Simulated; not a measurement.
# Scatterers in a linear Ag chain

Wanted: T(E), conductance and thermopower of the chain with each of a few defects.

Main program and level: unnamed code; DFT PBE, plane waves, PAW; relaxation of a chain's period, in the first sound run; inputs show where later runs differ.

## 1. The structure

The cell holds 1 atom: 1 Ag. Cell: a = 7.500 Å, b = 7.500 Å, c = 2.697 Å, α = 90.0°, β = 90.0°, γ = 90.0°. Vacuum lies along a and b. The structure's axis is c.

## 2. Relaxation of atoms and period

Band widths follow the bond lengths, so the chain is relaxed first. The atoms and the third cell vector are free; the box across stays fixed as vacuum. Moments are seeded so that a magnetic state can form if it lies lower. A Fermi-Dirac smearing is set since the result may be a metal. The pressure printed is a third of the stress's trace over the whole box, vacuum included; only the stress along the axis is relaxed.

The input, input.yaml:

```yaml
crystal:
  lattice:
    - [7.5, 0.0, 0.0]
    - [0.0, 7.5, 0.0]
    - [0.0, 0.0, 2.697]
  atoms:
    - { symbol: Ag, position: [0.5, 0.5, 0.0], spin: 0.5 }
magnetization:
  spin_polarized: true
kpoints:
  mp_grid: { grid: [1, 1, 30] }
scf:
  occupations: { method: fermi_dirac, width: 0.05 }
hamiltonian:
  xc: pbe
relax:
  cell: { fix: [a, b, alpha, beta, gamma] }
  max_steps: 60
```

Started as:

```
$ dft run input.yaml --threads 4 --pin off --max-ram 8192MiB --backend cpu --events-out ev --progress --plain --runs-dir out
```

Numbers of over 12 decimals in the logs are rounded to 6 here.

Output:

```text
Engine: dft, aarch64-unknown-linux-gnu
Pseudopotentials: kind: paw
Pseudopotential: Ag, paw, valence charge 19, recommended cutoff 420 eV (normal), Ag.paw
Functional definition: PBE
  parameter kappa = 0.804
  parameter beta = 0.066725
  exchange = pbe_x(kappa = kappa, mu = beta*pi^2/3)
  correlation = pbe_c(beta = beta)
Crystal: 1 atoms, lattice volume = 151.706 Å³
Basis set: ecut = 420 eV, 3017 PW (Γ), exchange–correlation on 108×108×40 points (8 copies of the dense FFT grid, shifted against one another)
Bands: 14, of which v1, the nominal top of the filled ones, is band 10 counted from 1 (9 counted from 0)
Symmetry: 16 space group operations
Space group: P4/mmm (ITA 123), of the structure as read, at distance tolerance 5.3e-5 Å
Magnetic group: BNS 123.339 (UNI 999), of the structure as read, at distance tolerance 5.3e-5 Å
k-points: 16 of 30
Non-local potential: Ag, projectors of the file, l = 0: 3, l = 1: 2, l = 2: 2, l = 3: 1
PAW form: soft (Blöchl's): semilocal exchange-correlation on the pseudo side does not see the compensation charge
PAW one-centre angular grid: Ag, 590 points (default); XC on 64 Gauss nodes
Initial density: superposition of atomic densities (neutral atoms: chi_scale 0, normalization atom)
Starting moments: Σ|m| = 0.5 μB on 1 of 1 site
Initial wavefunctions: pseudopotential atomic-orbital guess
Functional: x = pbe(κ = 0.804, μ = 0.219515), c = pbe(β = 0.066725)
iter 1 solved again at ethr=3.23e-4 eV; its pass at ethr=3.10e-3 eV (dr2=6.13e-2 eV) is discarded
SCF iter   1: F=—  HF=-7589.186951 eV  |F-HF|=—  |Δ(HF+E_count)|=         —  Δρ=1.42e-2 (↑1.42e-2 ↓8.91e-3)  dr2=6.35e-2  dr2_m=1.79e-1  M=0.013 μB ∫|m|=0.036 μB  β_m=0.30  ethr=3.23e-4  ⟨swp⟩=1.0  Hψ=2863  notcnv=0
preconditioner: auto → Resta (q_TF=auto, 1.930 Å⁻¹)  ε∞=2.6  [insulator: Δε(μ)=0.210 eV  Ē_g=7.910 eV  σ=0.050 eV  W_gap=0.78  n_scr=20 (ndim 8)  ℏωp=10.0 eV  f_vac=0.721  D(μ)=0.29/eV (n_scr^D=0)  ε∞_Penn≈2.6  vacuum switching on, ρ_ref=4.5e-3 e/Å³]
spin=Collinear: Resta preconditioning applied to the charge; magnetization (m = ρ↑ − ρ↓) channel mixes plain (no charge-response kernel on spin).
SCF iter   2: F=—  HF=-7589.194724 eV  |F-HF|=—  |Δ(HF+E_count)|=   7.77e-3  Δρ=9.03e-3 (↑9.03e-3 ↓7.55e-3)  dr2=1.16e-2  dr2_m=9.29e-2  M=0.008 μB ∫|m|=0.027 μB  β_m=0.30  ethr=3.23e-4  ⟨swp⟩=2.4  Hψ=716  notcnv=0
SCF iter   3: F=—  HF=-7589.204277 eV  |F-HF|=—  |Δ(HF+E_count)|=   9.55e-3  Δρ=6.05e-3 (↑5.83e-3 ↓6.05e-3)  dr2=2.26e-3  dr2_m=4.81e-2  M=0.005 μB ∫|m|=0.020 μB  β_m=0.30  ethr=6.08e-5  ⟨swp⟩=2.0  Hψ=740  notcnv=0
SCF iter   4: F=—  HF=-7589.209902 eV  |F-HF|=—  |Δ(HF+E_count)|=   5.63e-3  Δρ=4.24e-3 (↑4.24e-3 ↓4.22e-3)  dr2=7.52e-5  dr2_m=2.49e-2  M=0.003 μB ∫|m|=0.016 μB  β_m=0.30  ethr=1.19e-5  ⟨swp⟩=2.4  Hψ=765  notcnv=0
SCF iter   5: F=—  HF=-7589.212539 eV  |F-HF|=—  |Δ(HF+E_count)|=   2.64e-3  Δρ=3.06e-3 (↑3.06e-3 ↓3.04e-3)  dr2=3.75e-5  dr2_m=1.29e-2  M=0.002 μB ∫|m|=0.012 μB  β_m=0.30  ethr=3.96e-7  ⟨swp⟩=2.0  Hψ=621  notcnv=0
SCF iter   6: F=—  HF=-7589.213885 eV  |F-HF|=—  |Δ(HF+E_count)|=   1.35e-3  Δρ=2.20e-3 (↑2.20e-3 ↓2.19e-3)  dr2=9.24e-7  dr2_m=6.69e-3  M=0.001 μB ∫|m|=0.009 μB  β_m=0.30  ethr=1.97e-7  ⟨swp⟩=2.0  Hψ=697  notcnv=0
SCF iter   7: F=—  HF=-7589.214578 eV  |F-HF|=—  |Δ(HF+E_count)|=   6.93e-4  Δρ=1.58e-3 (↑1.58e-3 ↓1.58e-3)  dr2=3.84e-7  dr2_m=3.48e-3  M=0.001 μB ∫|m|=0.007 μB  β_m=0.30  ethr=4.86e-9  ⟨swp⟩=3.3  Hψ=952  notcnv=0
Mixer restart at iter 7: flushing history
spin-set hold released at iteration 7 (site moments contracting): the magnetisation degrees of freedom join the quasi-Newton model from the next iteration; the mixer history was flushed
SCF iter   8: F=—  HF=-7589.214934 eV  |F-HF|=—  |Δ(HF+E_count)|=   3.56e-4  Δρ=1.14e-3 (↑1.14e-3 ↓1.14e-3)  dr2=2.18e-7  dr2_m=1.81e-3  M=0.001 μB ∫|m|=0.005 μB  β_m=0.65  ethr=2.02e-9  ⟨swp⟩=3.0  Hψ=910  notcnv=0
SCF iter   9: F=—  HF=-7589.215314 eV  |F-HF|=—  |Δ(HF+E_count)|=   3.80e-4  Δρ=1.54e-5 (↑1.40e-5 ↓1.54e-5)  dr2=1.04e-8  dr2_m=2.99e-7  M=-0.000 μB ∫|m|=0.000 μB  β_m=0.82  ethr=1.15e-9  ⟨swp⟩=3.4  Hψ=1026  notcnv=0
SCF iter  10: F=—  HF=-7589.215298 eV  |F-HF|=—  |Δ(HF+E_count)|=   1.65e-5  Δρ=5.91e-6 (↑5.91e-6 ↓4.25e-6)  dr2=6.11e-9  dr2_m=3.50e-8  M=-0.000 μB ∫|m|=0.000 μB  β_m=0.91  ethr=5.47e-11  ⟨swp⟩=4.1  Hψ=1334  notcnv=0
SCF iter  11: F=—  HF=-7589.215298 eV  |F-HF|=—  |Δ(HF+E_count)|=   7.95e-8  Δρ=2.42e-6 (↑1.78e-6 ↓2.42e-6)  dr2=2.16e-8  dr2_m=2.34e-10  M=-0.000 μB ∫|m|=0.000 μB  β_m=0.69  ethr=3.21e-11  ⟨swp⟩=3.5  Hψ=1258  notcnv=0
SCF iter  12: F=—  HF=-7589.215298 eV  |F-HF|=—  |Δ(HF+E_count)|=   6.39e-9  Δρ=2.18e-7 (↑2.18e-7 ↓1.83e-7)  dr2=3.16e-11  dr2_m=4.89e-11  M=-0.000 μB ∫|m|=0.000 μB  β_m=0.84  ethr=3.21e-11  ⟨swp⟩=3.1  Hψ=1187  notcnv=0
SCF iter  13: F=-7589.215298 eV  HF=-7589.215298 eV  |F-HF|=1.73e-11  |Δ(HF+E_count)|=  1.00e-10  Δρ=2.44e-8 (↑2.12e-8 ↓2.44e-8)  dr2=1.07e-12  dr2_m=3.26e-13  M=-0.000 μB ∫|m|=0.000 μB  ethr=1.00e-12  ⟨swp⟩=2.0  Hψ=881  notcnv=0
WARN: the starting moments were not kept: the SCF closed with an absolute magnetisation of 5.4e-7 μB, where they sum to 0.5 μB in size (1 site). That is at most 0.1 of that sum. Measured as dr2_m measures the in/out step, that magnetisation stands 6.5e-14 eV from none, at or under the dr2_threshold of 1.0e-7 eV: it is no larger than a step whose dr2_m would equal this threshold. The system may hold no moment; this SC [...]
SCF 1 converged in 13 iterations: F = -7589.215298 eV  dr2 = 1.07e-12
  greatest PAW one-centre occupation: 1.000 electrons in one spin orbital (limit 2), on the Ag atom at site 0 (counted from 0), in its partial waves of l = 0
relax step   1: F+E_penalty+E_count = -7589.21529763 eV  Δ(F+E_penalty+E_count) = +0.000e0 eV  max|allowed force component| = 0.000e0 eV/Å  Δτ_max = 0.0000 Å  P = -0.245 GPa  Ω = 151.706 Å³  fix = [a, b, alpha, beta, gamma]  reactions: a -0.140, b -0.140 GPa  (13 SCF iters, dr2 threshold 1.00e-7 eV, accepted)
Crystal: 1 atoms, lattice volume = 150.507 Å³
Basis set: ecut = 420 eV, 3009 PW (Γ), exchange–correlation on 108×108×40 points (8 copies of the dense FFT grid, shifted against one another)
Initial density: handed on by an earlier stage of this run
Starting moments: Σ|m| = 0.5 μB on 1 of 1 site; this step starts from the density that it was given
Initial wavefunctions: those handed on with the density
iter 1 solved again at ethr=1.43e-7 eV; its pass at ethr=3.10e-3 eV (dr2=2.73e-5 eV) is discarded
[...]
preconditioner: auto → Resta (q_TF=auto, 1.935 Å⁻¹)  ε∞=2.5  [insulator: Δε(μ)=0.333 eV  Ē_g=8.200 eV  σ=0.050 eV  W_gap=0.93  n_scr=20 (ndim 8)  ℏωp=10.1 eV  f_vac=0.729  D(μ)=0.18/eV (n_scr^D=0)  ε∞_Penn≈2.5  vacuum switching on, ρ_ref=4.9e-3 e/Å³]
spin=Collinear: Resta preconditioning applied to the charge; magnetization (m = ρ↑ − ρ↓) channel mixes plain (no charge-response kernel on spin).
SCF iter   2: F=—  HF=-7589.218878 eV  |F-HF|=—  |Δ(HF+E_count)|=   4.97e-6  Δρ=9.22e-5 (↑9.22e-5 ↓4.90e-5)  dr2=6.77e-6  dr2_m=5.31e-6  M=0.000 μB ∫|m|=0.000 μB  β_m=0.42  ethr=1.85e-7  ⟨swp⟩=2.3  Hψ=640  notcnv=0
SCF iter   3: F=—  HF=-7589.218880 eV  |F-HF|=—  |Δ(HF+E_count)|=   2.31e-6  Δρ=3.62e-5 (↑3.62e-5 ↓2.51e-5)  dr2=9.84e-7  dr2_m=9.63e-7  M=0.000 μB ∫|m|=0.000 μB  β_m=0.61  ethr=3.56e-8  ⟨swp⟩=2.3  Hψ=614  notcnv=0
iter 4 did not close the SCF: its close was put off for a magnetic moment that had not settled (scf_convergence_deferred on its scf_iter line)
SCF iter   4: F=-7589.218881 eV  HF=-7589.218881 eV  |F-HF|=5.23e-9  |Δ(HF+E_count)|=   8.19e-7  Δρ=2.50e-6 (↑2.50e-6 ↓2.11e-6)  dr2=3.37e-8  dr2_m=4.08e-9  M=0.000 μB ∫|m|=0.000 μB  β_m=0.81  ethr=5.26e-10  ⟨swp⟩=2.6  Hψ=1648  notcnv=0
iter 5 did not close the SCF: its close was put off for a magnetic moment that had not settled (scf_convergence_deferred on its scf_iter line)
SCF iter   5: F=-7589.218881 eV  HF=-7589.218881 eV  |F-HF|=3.64e-12  |Δ(HF+E_count)|=  3.17e-10  Δρ=4.19e-7 (↑3.30e-7 ↓4.19e-7)  dr2=7.26e-10  dr2_m=6.32e-11  M=0.000 μB ∫|m|=0.000 μB  β_m=0.90  ethr=1.77e-10  ⟨swp⟩=2.0  Hψ=1368  notcnv=0
SCF iter   6: F=-7589.218881 eV  HF=-7589.218881 eV  |F-HF|=1.27e-11  |Δ(HF+E_count)|=  1.62e-10  Δρ=7.18e-8 (↑7.18e-8 ↓5.31e-8)  dr2=1.70e-11  dr2_m=1.19e-12  M=0.000 μB ∫|m|=0.000 μB  ethr=3.82e-12  ⟨swp⟩=1.0  Hψ=1188  notcnv=0
the starting moments were not kept: the SCF closed with an absolute magnetisation of 3.3e-7 μB, where they sum to 0.5 μB in size (1 site). That is at most 0.1 of that sum. Measured as dr2_m measures the in/out step, that magnetisation stands 3.2e-14 eV from none, at or under the dr2_threshold of 1.0e-7 eV: it is no larger than a step whose dr2_m would equal this threshold.
SCF 3 converged in 6 iterations: F = -7589.218881 eV  dr2 = 1.70e-11
relax step   3: F+E_penalty+E_count = -7589.21888123 eV  Δ(F+E_penalty+E_count) = -9.219e-4 eV  max|allowed force component| = 0.000e0 eV/Å  Δτ_max = 0.0000 Å  P = -0.085 GPa  Ω = 149.237 Å³  energy of the carried Pulay correction = +1.530e-4 eV  fix = [a, b, alpha, beta, gamma]  reactions: a -0.141, b -0.141 GPa  (6 SCF iters, dr2 threshold 1.00e-7 eV, accepted)
Basis set: ecut = 420 eV, 3009 PW (Γ), exchange–correlation on 108×108×36 points (8 copies of the dense FFT grid, shifted against one another)
Initial wavefunctions: pseudopotential atomic-orbital guess (no wavefunctions were taken with the density)
iter 1 solved again at ethr=1.99e-7 eV; its pass at ethr=3.10e-3 eV (dr2=3.79e-5 eV) is discarded
SCF iter   1: F=—  HF=-7589.218715 eV  |F-HF|=—  |Δ(HF+E_count)|=         —  Δρ=1.15e-5 (↑1.14e-5 ↓1.15e-5)  dr2=1.30e-7  dr2_m=1.19e-12  M=-0.000 μB ∫|m|=0.000 μB  β_m=0.30  ethr=1.99e-7  ⟨swp⟩=3.0  Hψ=3502  notcnv=0
preconditioner: auto → Resta (q_TF=auto, 1.935 Å⁻¹)  ε∞=2.5  [insulator: Δε(μ)=0.335 eV  Ē_g=8.205 eV  σ=0.050 eV  W_gap=0.93  n_scr=20 (ndim 8)  ℏωp=10.1 eV  f_vac=0.728  D(μ)=0.18/eV (n_scr^D=0)  ε∞_Penn≈2.5  vacuum switching on, ρ_ref=4.9e-3 e/Å³]
spin=Collinear: Resta preconditioning applied to the charge; magnetization (m = ρ↑ − ρ↓) channel mixes plain (no charge-response kernel on spin).
SCF iter   2: F=—  HF=-7589.218717 eV  |F-HF|=—  |Δ(HF+E_count)|=   1.83e-6  Δρ=7.63e-6 (↑7.61e-6 ↓7.63e-6)  dr2=5.27e-8  dr2_m=6.70e-13  M=0.000 μB ∫|m|=0.000 μB  β_m=0.50  ethr=6.87e-10  ⟨swp⟩=2.7  Hψ=734  notcnv=0
SCF iter   3: F=—  HF=-7589.218717 eV  |F-HF|=—  |Δ(HF+E_count)|=   7.10e-8  Δρ=2.12e-6 (↑2.12e-6 ↓2.12e-6)  dr2=3.68e-9  dr2_m=7.82e-14  M=0.000 μB ∫|m|=0.000 μB  β_m=0.54  ethr=2.77e-10  ⟨swp⟩=2.4  Hψ=700  notcnv=0
SCF iter   4: F=—  HF=-7589.218717 eV  |F-HF|=—  |Δ(HF+E_count)|=   8.22e-9  Δρ=2.60e-7 (↑2.60e-7 ↓2.59e-7)  dr2=9.27e-11  dr2_m=5.15e-15  M=0.000 μB ∫|m|=0.000 μB  β_m=0.77  ethr=1.94e-11  ⟨swp⟩=2.0  Hψ=745  notcnv=0
SCF iter   5: F=-7589.218717 eV  HF=-7589.218717 eV  |F-HF|=5.46e-12  |Δ(HF+E_count)|=  6.38e-10  Δρ=2.22e-8 (↑2.19e-8 ↓2.22e-8)  dr2=1.75e-12  dr2_m=3.42e-16  M=-0.000 μB ∫|m|=0.000 μB  ethr=1.00e-12  ⟨swp⟩=5.4  Hψ=1682  notcnv=0
the starting moments were not kept: the SCF closed with an absolute magnetisation of 3.4e-9 μB, where they sum to 0.5 μB in size (1 site). That is at most 0.1 of that sum. Measured as dr2_m measures the in/out step, that magnetisation stands 2.9e-18 eV from none, at or under the dr2_threshold of 1.0e-11 eV: it is no larger than a step whose dr2_m would equal this threshold.
SCF 4 converged in 5 iterations: F = -7589.218717 eV  dr2 = 1.75e-12
relax step   4: F+E_penalty+E_count = -7589.21871660 eV  Δ(F+E_penalty+E_count) = +1.646e-4 eV  max|allowed force component| = 0.000e0 eV/Å  Δτ_max = 0.0000 Å  P = -0.085 GPa  Ω = 149.237 Å³  fix = [a, b, alpha, beta, gamma]  reactions: a -0.141, b -0.141 GPa  stress off target by 2.69e-2 GPa on what of the cell is left free  SCF on the basis re-selected at this cell (its energy is not comparable with the rows above)  (5 SCF iters)
basis re-selected at this cell: Δ(F+E_penalty+E_count) = +1.646e-4 eV, ΔP = +0.001 GPa vs the last step (what re-selecting the basis moved, of the pressure what is left beyond the Pulay correction that the steps carried, after the strain that the cell walked since its last selection, with what the two solves' SCF thresholds leave and, on support functions, any second-order correction that the steps lacked; it is no measure of the basis error at this ecutwfc). The dense FFT grid was sized anew with the basis: this SCF ran on 54×54×18 points, the steps before it on 54×54×20, so part of this shift can come from that change (see relax.cell in the input reference). [rest of the remark cut]
SCF converged after 5 iterations
Magnetization: -0.0000 μB (9.5000 up, 9.5000 down)
Absolute magnetization: 0.0000 μB (∫|ρ↑−ρ↓|, with the PAW one-centre terms)
Spin contamination: 0.0000 ħ² per cell (⟨S²⟩ above its minimum at these occupations)
Per-site moments (μB) at R_I (Å): [(-2.869930411379219e-10, 1.094405)]
Free energy (F): -7589.218717 eV
Harris-Foulkes:  -7589.218717 eV  (|F-HF|=5.46e-12)
Internal energy: -7589.216731 eV  (E = F + TS)
E sigma→0 (E₀):  -7589.217724 eV
Entropy (-TS):   -0.001985 eV (-1.985 meV/atom)
Fermi energy:    -2.609558 eV
--- Per-component energies (eV) ---
  E_band       = -582.609351
  E_kinetic    = 528.410347
  E_local      = -6161.629946  (includes V_loc(G=0)·N_el)
  E_nonlocal   = 81.859226
  E_hartree    = 2808.261543
  E_xc         = -182.766158
  E_vxc        = -231.804094  (∫ρ·V_xc dr)
  E_paw        = -3904.525845  (= ΣΔE_a)
  E_vpaw       = -415.968394  (= ΣTr[D̂ρ^β])
  E_aug_tail   = 0.000317  (compensation charges beyond the density's cutoff)
  E_ewald      = -758.826215
  E_smearing   = -0.001985  (= −TS)
  E_closure    = 0.000000  (closes the sum)
  Σ components = -7589.218717   (vs F -7589.218717, Δ=0.00e0)
--- Forces (eV/Å), atoms counted from 1 ---
  atom   1  Ag     0.00000000     0.00000000     0.00000000
  max |Σ_I F_I| component: 7.57e-29 eV/Å
--- Stress (GPa, compression-positive) ---
       -0.140509       0.000000      -0.000000
        0.000000      -0.140509      -0.000000
       -0.000000      -0.000000       0.026945
  P = ⅓ Tr σ = -0.0847 GPa (-0.847 kbar)
--- Relaxed structure (3 steps of the walk, 3 accepted, 1 SCFs on fresh bases) ---
  F+E_penalty+E_count = -7589.21871660 eV   max|allowed force component| = 0.000e0 eV/Å   (the final SCF, on the basis selected at the relaxed cell)
  cell:  # Å, volume = 149.2370 Å³
    - [7.5, 0, 0]
    - [0, 7.5, 0]
    - [0, 0, 2.653102]
  atoms:
    - { symbol: Ag, position: [0.5, 0.5, 0] }
```

Wall time 3.8 s (4 threads of Arm Neoverse V2, shared host); peak memory 0.4 GiB; 14 s of CPU time.

Step by step:

```tsv
step	energy less that of the first step (eV)	largest force component (eV/Å)	pressure (GPa)	volume (Å³)
1	0.0000	0.0000	-0.24	151.71
2	-0.0027	0.0000	-0.17	150.51
3	-0.0036	0.0000	-0.09	149.24
4*	-0.0034	0.0000	-0.08	149.24
```

Relaxation steps marked * repeat the geometry before them on a plane-wave basis chosen anew for their cell, so energy and pressure can jump there.

```tsv
cell as run	before	after	change
c (Å)	2.697	2.653	-1.6 %
```

The relaxed structure:

```cif
data_structure
_symmetry_space_group_name_H-M 'P 1'
_symmetry_Int_Tables_number 1
_cell_length_a 7.5000
_cell_length_b 7.5000
_cell_length_c 2.6531
_cell_angle_alpha 90.000
_cell_angle_beta 90.000
_cell_angle_gamma 90.000
_cell_volume 149.24
loop_
_atom_site_label
_atom_site_type_symbol
_atom_site_fract_x
_atom_site_fract_y
_atom_site_fract_z
_atom_site_occupancy
Ag1 Ag 0.50000 0.50000 0.00000 1
```

This step gave:

```yaml
energy_at_zero_smearing: -7589.2177 eV
cell_length_along_the_wire: 2.653 Å
```

The cell's length comes to 2.653 Å with no moment.

[end of part 1 of 4]

[Logs are printed without paths, hosts, clocks, repeated set-up lines and the standing remarks that a program may print on its own settings, such as how far it seeks lower states.]

[Hosts, paths, dates, database ids (printed as entryN), source tags and the programs' standing remarks are cut or masked in the printed files.]
